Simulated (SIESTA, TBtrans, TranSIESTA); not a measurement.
# Ga chain with one bond drawn out by 1.4 Å: electron transport, part 2 of 5

Wanted: T(E) and the current-voltage curve of Ga chain with one bond drawn out by 1.4 Å. The current runs along the third cell vector; the first and last atoms are layers of the leads.

SIESTA 5.4.2, TranSIESTA 5.4.2 and TBtrans 5.4.2; PBEsol, numerical atomic orbitals (DZP), PseudoDojo norm-conserving files converted to PSML; Green functions with half-infinite leads (the session's first sound run).

So far. Step 2 (One principal layer of the lead): SIESTA lists orbital radii in bohr. The longest on the lead's atoms, 7.89 bohr, is 4.18 Å, so two such orbitals overlap up to 8.35 Å; the nearest atoms of layers two apart are 10.20 Å apart. The projectors of the pseudopotentials let the Hamiltonian reach a little farther than the overlap. Step 3 (Self-consistent junction, 0 V): The open region is not held to a fixed charge; it ends 0.0035 electron under neutrality, which is small.

**4. Transmission at zero bias**

This step: PBEsol, numerical atomic orbitals (DZP), PseudoDojo norm-conserving files converted to PSML; open system by non-equilibrium Green functions (TBtrans 5.4.2).

With the Hamiltonian fixed, the transmission follows on an energy grid along the real axis; no further self-consistency is needed.

Contents of TBT.fdf:

```
TS.Voltage 0 eV
%block TBT.k
  1 0 0 0.0
  0 1 0 0.0
  0 0 1 0.0
%endblock TBT.k
%block TBT.Contour.line
  from -2.0125 eV to 2.0125 eV
  delta 0.025 eV
  method mid-rule
%endblock TBT.Contour.line
TBT.T.Bulk true
TBT.DOS.Gf true
TBT.T.Eig 3
TBT.Elecs.Eta 0.0001 eV
TBT.DOS.A true
TBT.Current.Orb true
%include DEV.fdf
```

On the command line:

```console
$ OMP_NUM_THREADS=1 mpirun -n 2 tbtrans TBT.fdf > main.tbt0.out
```

The program printed:

```text
[set-up: chosen lines alone; mixer, timer, moment and ruler lines and repeats of a warning are left out throughout]
                           *  WELCOME TO TBtrans  *
reinit: Reading from file TBT.fdf
reinit: System Label: DEV
tbt: Number of transport k-points = 1
tbt: Electronic temperature (reference)             =  300.0000 K
tbt: No applied bias
tbt:           >> Electrodes <<
tbt: >> Left
tbt:   Chemical shift                               =    0.000000 eV
tbt:   Electronic temperature                       =  300.000000 K
tbt:   Electrode self-energy imaginary Eta          =  0.1000E-03 eV
tbt: >> Right
tbt:   Chemical shift                               =    0.000000 eV
tbt:   Electronic temperature                       =  300.000000 K
tbt:   Electrode self-energy imaginary Eta          =  0.1000E-03 eV
ts:              >> TBtrans contour <<
 Left principal cell is extending out with 64 elements:
    Atom 3 connects with atom 1
    Orbital 52 connects with orbital 16
    Hamiltonian value: |H(52,124)|@R=2 =  0.933E-12 eV
    Overlap          :  S(52,124)|@R=2 =   0.00
 Right principal cell is extending out with 64 elements:
    Atom 1 connects with atom 3
    Orbital 16 connects with orbital 52
    Hamiltonian value: |H(16,214)|@R=-2 =  0.933E-12 eV
    Overlap          :  S(16,214)|@R=-2 =   0.00
Region (4): [A]-device
  [ 4 -- 7 ]
  [ 1 -- 3 ]
  [ 4 -- 6 ]
  [ 8 -- 10 ]
  [ 5 -- 7 ]
Region (3): [TRI] device region
tbt: [memory] sum of electrode and sparse: 839.883 kB
tbt: Estimated file size of DEV.TBT.nc: 2.656 MB
[...]
Currents (ensure entire Fermi function window):
Left -> Right, V [V] / I [A]:  0.00000     V /  0.00000     A
Left -> Right, V [V] / P [W]:  0.00000     V /  0.00000     W
```

Run time: 2.1 s. Hardware: 2 MPI ranks of Arm Neoverse V2, shared host; peak memory 0.18 GiB.

This step gave:

```
transmission at the Fermi level : 0.7068
open channels of the lead       : 2.999
conductance                     : 0.7042 G₀
thermopower                     : -1.741 μV/K
```

One spin; set to 0 where a lead has no channel. Transmission against energy, zero at the Fermi level:

```csv
energy (eV),transmission
-2.000,0.227
-1.900,0.237
-1.800,0.249
-1.700,0.262
-1.600,0.281
-1.550,0.287
-1.500,5.0e-4
-1.400,0.101
-1.300,0.224
-1.200,0.252
-1.100,0.269
-1.000,0.281
-0.900,0.292
-0.800,0.302
-0.700,0.311
-0.600,0.320
-0.500,0.328
-0.400,0.337
-0.300,0.345
-0.200,0.547
-0.100,0.679
0.000,0.707
0.100,0.712
0.200,0.712
0.300,0.712
0.400,0.713
0.500,0.716
0.600,0.720
0.700,0.726
0.800,0.733
0.900,0.742
1.000,0.752
1.100,0.762
1.200,0.774
1.300,0.786
1.400,0.799
1.500,0.812
1.600,0.825
1.700,0.839
1.800,0.853
1.900,0.867
2.000,0.881
```

Mulliken DOS an atom, one spin over height of the atomic layer and energy from the Fermi level.

Ten even steps from '_' (0.04 states/eV) to '@' (1.56 states/eV), each cell a mean:
```
..::::..
..----..
__----__
__----__
__----__
__====__
..====..
..====..
::++++::
==****==
********
@@####@@
::::::::
________
________
________
________
________
________
________
________
________
```
Columns: height of the atomic layer (Å) from 8.93 to 18.0 (not evenly spaced); rows upwards: energy from the Fermi level (eV) from -2 to 2.

One spin. The open channels of the lead by energy, zero at the Fermi level:

| energy (eV) | open channels of the lead |
| --- | --- |
| -2.000 | 1.000 |
| -1.900 | 1.000 |
| -1.800 | 1.000 |
| -1.700 | 1.000 |
| -1.600 | 1.000 |
| -1.500 | 0.0149 |
| -1.400 | 1.000 |
| -1.300 | 1.000 |
| -1.200 | 1.000 |
| -1.100 | 1.000 |
| -1.000 | 1.000 |
| -0.900 | 1.000 |
| -0.800 | 1.000 |
| -0.700 | 1.000 |
| -0.600 | 1.000 |
| -0.500 | 1.000 |
| -0.400 | 1.000 |
| -0.300 | 1.000 |
| -0.200 | 3.00 |
| -0.100 | 3.00 |
| 0.000 | 3.00 |
| 0.100 | 3.00 |
| 0.200 | 3.00 |
| 0.300 | 3.00 |
| 0.400 | 3.00 |
| 0.500 | 3.00 |
| 0.600 | 3.00 |
| 0.700 | 3.00 |
| 0.800 | 3.00 |
| 0.900 | 3.00 |
| 1.000 | 3.00 |
| 1.100 | 3.00 |
| 1.200 | 3.00 |
| 1.300 | 3.00 |
| 1.400 | 3.00 |
| 1.500 | 3.00 |
| 1.600 | 3.00 |
| 1.700 | 3.00 |
| 1.800 | 3.00 |
| 1.900 | 3.00 |
| 2.000 | 3.00 |

One spin; device region. Table of density of states, device by energy, zero at the Fermi level; read off at these points:

| energy (eV) | density of states, device (states/eV) |
| --- | --- |
| -2.00 | 0.385 |
| -1.80 | 0.381 |
| -1.60 | 0.389 |
| -1.45 | 0.610 |
| -1.40 | 0.223 |
| -1.20 | 0.328 |
| -1.00 | 0.333 |
| -0.80 | 0.333 |
| -0.60 | 0.332 |
| -0.40 | 0.332 |
| -0.20 | 5.29 |
| -0.15 | 5.72 |
| 0.00 | 4.95 |
| 0.20 | 3.71 |
| 0.40 | 2.83 |
| 0.60 | 2.24 |
| 0.80 | 1.86 |
| 1.00 | 1.63 |
| 1.20 | 1.50 |
| 1.40 | 1.45 |
| 1.60 | 1.44 |
| 1.80 | 1.48 |
| 2.00 | 1.54 |

Eigenchannel transmission against energy, zero at the Fermi level:

```csv
energy (eV),channel 1,channel 2,channel 3
-2.000,0.227,1.0e-10,2.4e-11
-1.800,0.249,1.0e-10,2.4e-11
-1.600,0.281,1.0e-10,2.3e-11
-1.400,0.101,1.0e-10,2.3e-11
-1.200,0.252,9.9e-11,2.2e-11
-1.000,0.281,9.8e-11,2.1e-11
-0.800,0.302,9.7e-11,1.9e-11
-0.600,0.320,9.5e-11,1.5e-11
-0.400,0.337,9.4e-11,6.0e-11
-0.200,0.353,0.0971,0.0971
0.000,0.368,0.169,0.169
0.200,0.382,0.165,0.165
0.400,0.397,0.158,0.158
0.600,0.410,0.155,0.155
0.800,0.423,0.155,0.155
1.000,0.436,0.158,0.158
1.200,0.448,0.163,0.163
1.400,0.460,0.169,0.169
1.600,0.471,0.177,0.177
1.800,0.482,0.186,0.186
2.000,0.492,0.194,0.194
```

The conductance is 0.704 G0. The largest eigenchannels at the Fermi level pass 0.37, 0.17 and 0.17. By hand: With G0 = 2e²/h = 77.48 µS, G = 0.704 × 77.48 µS = 54.6 µS, a resistance of 18.3 kΩ. The shot noise follows from the channels: F = ΣT(1 − T)/ΣT = 0.514 / 0.707 = 0.73.

**5. Self-consistent junction under bias, bias 0.25 V**

This step: PBEsol, numerical atomic orbitals (DZP), PseudoDojo norm-conserving files converted to PSML; open system by non-equilibrium Green functions (TranSIESTA 5.4.2).

The lower lead's level is set to +0.125 eV and the upper one's to -0.125 eV. The run starts from the density of the voltage before, since a large jump in bias often fails to converge.

Contents of DEV.fdf:

```
SystemLabel DEV
NumberOfAtoms 10
NumberOfSpecies 1
%block ChemicalSpeciesLabel
  1 31 Ga
%endblock ChemicalSpeciesLabel
LatticeConstant 1.0 Ang
%block LatticeVectors
  9.000000 0.000000 0.000000
  0.000000 9.000000 0.000000
  0.000000 0.000000 26.900000
%endblock LatticeVectors
AtomicCoordinatesFormat Ang
%block AtomicCoordinatesAndAtomicSpecies
  4.500000 4.500000 1.275000 1
  4.500000 4.500000 3.825000 1
  4.500000 4.500000 6.375000 1
  4.500000 4.500000 8.925000 1
  4.500000 4.500000 11.475000 1
  4.500000 4.500000 15.425000 1
  4.500000 4.500000 17.975000 1
  4.500000 4.500000 20.525000 1
  4.500000 4.500000 23.075000 1
  4.500000 4.500000 25.625000 1
%endblock AtomicCoordinatesAndAtomicSpecies
XC.Functional GGA
XC.Authors PBEsol
PAO.BasisSize DZP
PAO.EnergyShift 0.01 Ry
PAO.SplitNorm 0.15
Mesh.Cutoff 250 Ry
ElectronicTemperature 300 K
Spin non-polarized
MaxSCFIterations 120
SCF.MustConverge true
SCF.DM.Tolerance 0.002
SCF.H.Tolerance 0.03 eV
TS.SCF.DM.Tolerance 0.0001
TS.SCF.H.Tolerance 3.675e-04 Ry
SCF.Mixer.Method Pulay
SCF.Mixer.Weight 0.1
SCF.Mixer.History 4
WriteMullikenPop 1
%block kgrid.MonkhorstPack
  1 0 0 0.0
  0 1 0 0.0
  0 0 6 0.0
%endblock kgrid.MonkhorstPack
%block TS.Elecs
  Left
  Right
%endblock TS.Elecs
%block TS.Elec.Left
  HS ELEC.TSHS
  DM-init bulk
  chemical-potential Left
  semi-inf-direction -A3
  electrode-position 1
  bulk true
  Eta 0.0001 eV
  Out-of-core true
  tbt.Out-of-core false
%endblock TS.Elec.Left
%block TS.Elec.Right
  HS ELEC.TSHS
  DM-init bulk
  chemical-potential Right
  semi-inf-direction +A3
  electrode-position end -1
  bulk true
  Eta 0.0001 eV
  Out-of-core true
  tbt.Out-of-core false
%endblock TS.Elec.Right
%block TS.ChemPots
  Left
  Right
%endblock TS.ChemPots
%block TS.ChemPot.Left
  mu V/2
  contour.eq
    begin
      C-Left
      T-Left
    end
%endblock TS.ChemPot.Left
%block TS.Contour.C-Left
  part circle
  from -40.0 eV + V/2 to -10 kT + V/2
  points 25
  method g-legendre
%endblock TS.Contour.C-Left
%block TS.Contour.T-Left
  part tail
  from prev to inf
  points 10
  method g-fermi
%endblock TS.Contour.T-Left
%block TS.ChemPot.Right
  mu -V/2
  contour.eq
    begin
      C-Right
      T-Right
    end
%endblock TS.ChemPot.Right
%block TS.Contour.C-Right
  part circle
  from -40.0 eV - V/2 to -10 kT - V/2
  points 25
  method g-legendre
%endblock TS.Contour.C-Right
%block TS.Contour.T-Right
  part tail
  from prev to inf
  points 10
  method g-fermi
%endblock TS.Contour.T-Right
TS.Elecs.Neglect.Principal true
TS.Contours.Eq.Pole 2.5 eV
%block TS.Contours.nEq
  neq
%endblock TS.Contours.nEq
%block TS.Contour.nEq.neq
  part line
  from -|V|/2 - 5 kT to |V|/2 + 5 kT
  delta 0.02 eV
  method mid-rule
%endblock TS.Contour.nEq.neq
SaveElectrostaticPotential true
DM.UseSaveDM true
SolutionMethod transiesta
TS.Voltage 0.25 eV
TS.SCF.dQ.Converge false
TS.Contours.nEq.Eta 0.005 eV
```

On the command line:

```console
$ OMP_NUM_THREADS=1 mpirun -n 2 siesta DEV.fdf > main.scf0.25.out
```

The program printed:

```text
[set-up: chosen lines alone; mixer, timer, moment and ruler lines and repeats of a warning are left out throughout]
                           *  WELCOME TO SIESTA  *
reinit: Reading from file DEV.fdf
reinit: System Label: DEV
Semicore shell(s) with 10 electrons included in the valence for Ga
# WARNING: This information might be incomplete!
siesta: System type = chain
initatomlists: Number of atoms, orbitals, and projectors:     10   180   180
redata: Spin configuration                          = none
redata: Mesh Cutoff                                 =   250.0000 Ry
redata: Max. number of SCF Iter                     =      120
Total number of electrons:   130.000000
siesta: k-grid: Number of k-points = 4
ts: Voltage                                         =    0.2500 Volts
ts: Electronic temperature                          =  300.000000 K
ts: Solution method                                 =    BTD
ts:           >> Electrodes <<
ts: >> Left
ts:   Semi-infinite direction for electrode         = negative wrt. E3
ts:   Chemical shift                                =    0.125000 eV
ts:   Electronic temperature                        =  300.000000 K
ts:   Bulk H, S in electrode region                 =    T
ts: >> Right
ts:   Semi-infinite direction for electrode         = positive wrt. E3
ts:   Chemical shift                                =   -0.125000 eV
ts:   Electronic temperature                        =  300.000000 K
ts:   Bulk H, S in electrode region                 =    T
ts:            >> Residual contour <<
ts:    Number of poles                              =   16
ts:    Number of poles                              =   16
ts:          >> Equilibrium contour <<
ts:         >> non-Equilibrium contour <<
 Left principal cell is extending out with 64 elements:
    Atom 3 connects with atom 1
    Orbital 52 connects with orbital 16
    Hamiltonian value: |H(52,124)|@R=2 =  0.933E-12 eV
    Overlap          :  S(52,124)|@R=2 =   0.00
 Right principal cell is extending out with 64 elements:
    Atom 1 connects with atom 3
    Orbital 16 connects with orbital 52
    Hamiltonian value: |H(16,214)|@R=-2 =  0.933E-12 eV
    Overlap          :  S(16,214)|@R=-2 =   0.00
Attempting to read DM, EDM from TSDE file... Succeeded...
                     *  WELCOME TO TRANSIESTA  *
InitMesh: MESH = 90 x 90 x 256 = 2073600
InitMesh: Mesh cutoff (required, used) =   250.000   250.310 Ry
[...]
transiesta: Charge distribution, target =    130.00000
Total charge                  [Q]  :    129.99666
Device                        [D]  :     51.15251
Left                          [E1] :    38.17790
Left                 / device [C1] :     0.83312
Right                         [E2] :    38.17790
Right                / device [C2] :     0.83313
Other                         [O]  :      0.82210
Excess charge                [dQ]  : -3.34387E-03
ts-q:         D        E1        C1        E2        C2         dQ
ts-q:    51.206    38.178     0.928    38.178     0.690  0.187E-02
[...]
iscf     Eharris(eV)        E_KS(eV)     FreeEng(eV)     dDmax    Ef(eV) dHmax(eV)
ts-scf:    1   -24761.805222   -24765.645511   -24765.645511  0.082937 -3.761722  4.556443
ts-q:    51.364    38.178     0.031    38.178     1.123 -0.305E+00
ts-scf:    2   -24693.901208   -24745.769994   -24745.769994  0.607085 -3.761722 15.630322
ts-q:    51.128    38.178     0.852    38.178     0.873  0.307E-01
ts-scf:    3   -24772.632700   -24768.128776   -24768.128776  0.576766 -3.761722  0.744644
ts-q:    51.197    38.178     0.847    38.178     0.855  0.763E-01
ts-scf:    4   -24768.061703   -24768.104965   -24768.104965  0.016569 -3.761722  0.594630
ts-q:    51.119    38.178     0.837    38.178     0.841 -0.253E-01
ts-scf:    5   -24767.110195   -24767.625414   -24767.625414  0.008373 -3.761722  0.361252
ts-q:    51.155    38.178     0.833    38.178     0.832 -0.277E-02
ts-scf:    6   -24767.549183   -24767.589089   -24767.589089  0.008063 -3.761722  0.040005
ts-q:    51.154    38.178     0.832    38.178     0.834 -0.259E-02
ts-scf:    7   -24767.606016   -24767.597437   -24767.597437  0.003022 -3.761722  0.035690
ts-q:    51.154    38.178     0.832    38.178     0.833 -0.326E-02
ts-scf:    8   -24767.578979   -24767.588416   -24767.588416  0.000658 -3.761722  0.007961
ts-q:    51.154    38.178     0.831    38.178     0.833 -0.339E-02
ts-scf:    9   -24767.584028   -24767.586178   -24767.586178  0.000555 -3.761722  0.012453
ts-q:    51.153    38.178     0.831    38.178     0.833 -0.425E-02
ts-scf:   10   -24767.578340   -24767.582346   -24767.582346  0.000074 -3.761722  0.009496
ts-q:    51.155    38.178     0.832    38.178     0.833 -0.285E-02
ts-scf:   11   -24767.595246   -24767.588677   -24767.588677  0.000165 -3.761722  0.011495
ts-q:    51.154    38.178     0.832    38.178     0.833 -0.311E-02
ts-scf:   12   -24767.583870   -24767.586304   -24767.586304  0.000132 -3.761722  0.007445
ts-q:    51.154    38.178     0.832    38.178     0.833 -0.336E-02
ts-scf:   13   -24767.582698   -24767.584533   -24767.584533  0.000108 -3.761722  0.003180
ts-q:    51.154    38.178     0.832    38.178     0.833 -0.333E-02
ts-scf:   14   -24767.584420   -24767.584476   -24767.584476  0.000052 -3.761722  0.002112
SCF Convergence by DM+H criterion
max |DM_out - DM_in|         :     0.0000521291
max |H_out - H_in|      (eV) :     0.0021122523
     Q(TS) - Q(dev)          :    -0.0033318264
SCF cycle converged after 14 iterations
[...]
siesta: E_KS(eV) =           -20747.0666
[...]
Max    0.628729    constrained
[...]
Max    0.628729    constrained
[...]
transiesta: Charge distribution, target =    130.00000
Total charge                  [Q]  :    129.99667
Device                        [D]  :     51.15424
Left                          [E1] :    38.17790
Left                 / device [C1] :     0.83169
Right                         [E2] :    38.17790
Right                / device [C2] :     0.83284
Other                         [O]  :      0.82210
Excess charge                [dQ]  : -3.33183E-03
[...]
siesta: Final energy (eV):
siesta:  Band Struct. =   -2045.809695
siesta:       Kinetic =   17119.340553
siesta:       Hartree =   15175.911147
siesta:         Edftu =       0.000000
siesta:       Eso     =       0.000000
siesta:    Ext. field =       0.000000
siesta:         Exch. =   -5305.882408
siesta:         Corr. =    -314.703983
siesta:     Bulk bias =       0.000000
siesta:   Exch.-corr. =   -5620.586391
siesta:  Ion-electron =  -45886.669774
siesta:       Ion-ion =   -1535.062111
siesta:       Ekinion =       0.000000
siesta: D3 dispersion =       0.000000
siesta:         Total =  -20747.066576
ts:         E-dN  =       0.002476
ts:     Band Stru =    -827.810380
ts:       Kinetic =    6853.003812
ts:      Ion-elec =  -39640.850933
ts:         Total =  -24767.584476
siesta:         Fermi =      -3.761722
siesta: Atomic forces (eV/Ang):
siesta:      1    0.000000    0.000000   -0.108937
siesta:      2    0.000000    0.000000    0.061198
siesta:      3    0.000000   -0.000000    0.186216
siesta:      4    0.000000    0.000000   -0.588243
siesta:      5   -0.000000    0.000000    0.255067
siesta:      6    0.000000    0.000000   -0.379904
siesta:      7   -0.000000    0.000000    0.628729
siesta:      8    0.000000    0.000000    0.083496
siesta:      9    0.000000    0.000000   -0.062442
siesta:     10    0.000000    0.000000   -0.118721
siesta: ----------------------------------------
siesta:    Tot    0.000000    0.000000   -0.043540
[...]
WARNING: BASIS_ENTHALPY and BASIS_HARRIS_ENTHALPY files are deprecated. They will be removed in future releases.
[...]
Mulliken Atomic Populations:
Atom #   charge [q] valence [e]  Species
     1    -0.000002   13.000002  Ga
     2    -0.001326   13.001326  Ga
     3    -0.003465   13.003465  Ga
     4    -0.073117   13.073117  Ga
     5     0.061233   12.938767  Ga
     6     0.095005   12.904995  Ga
     7    -0.069629   13.069629  Ga
     8    -0.004138   13.004138  Ga
     9    -0.001229   13.001229  Ga
    10    -0.000002   13.000002  Ga
--------------------
 Total     0.003332
[...]
dhscf: Vacuum level (max, mean) =    0.111806   -0.132863 eV
[...]
Job completed
Job completed
```

The job ended after 22 s (2 MPI ranks; peak memory 0.67 GiB).

Numbers from this step:

| Quantity | Value |
| --- | --- |
| excess charge of the open region | -0.00333 e |

Electrostatic, mean over the points within 1.5 Å of the atoms' projections. Table of potential energy less that at 0 V, bias 0.25 V by z:

```csv
z (Å),"potential energy less that at 0 V, bias 0.25 V (eV)"
0.0,0.125
0.5,0.124
1.0,0.124
1.5,0.123
2.0,0.122
2.5,0.122
3.0,0.121
3.5,0.121
4.0,0.121
4.5,0.121
5.0,0.121
5.5,0.122
6.0,0.124
6.5,0.127
7.0,0.127
7.5,0.126
8.0,0.122
8.5,0.118
9.0,0.117
9.5,0.121
10.0,0.129
10.5,0.131
11.0,0.125
11.5,0.120
12.0,0.108
12.5,0.0805
13.0,0.0365
13.5,-0.0155
14.0,-0.0648
14.5,-0.103
15.0,-0.124
15.5,-0.133
16.0,-0.132
16.5,-0.131
17.0,-0.124
17.5,-0.117
18.0,-0.115
18.5,-0.115
19.0,-0.119
19.5,-0.122
20.0,-0.123
20.5,-0.122
21.0,-0.121
21.5,-0.120
22.0,-0.120
22.5,-0.120
23.0,-0.121
23.5,-0.121
24.0,-0.122
24.5,-0.122
25.0,-0.123
25.5,-0.124
26.0,-0.125
26.5,-0.125
```

The open region is not held to a fixed charge; it ends 0.0033 electron under neutrality, which is small.

(Continued in part 3 of 5.)

[Logs are printed without paths, hosts, clocks, repeated set-up lines and the standing remarks that a program may print on its own settings, such as how far it seeks lower states.]

[Hosts, paths, dates, database ids (printed as entryN), source tags and the programs' standing remarks are cut or masked in the printed files.]

[The hand estimate by Mott's formula is printed only where it lies within 25 % of the full integral.]
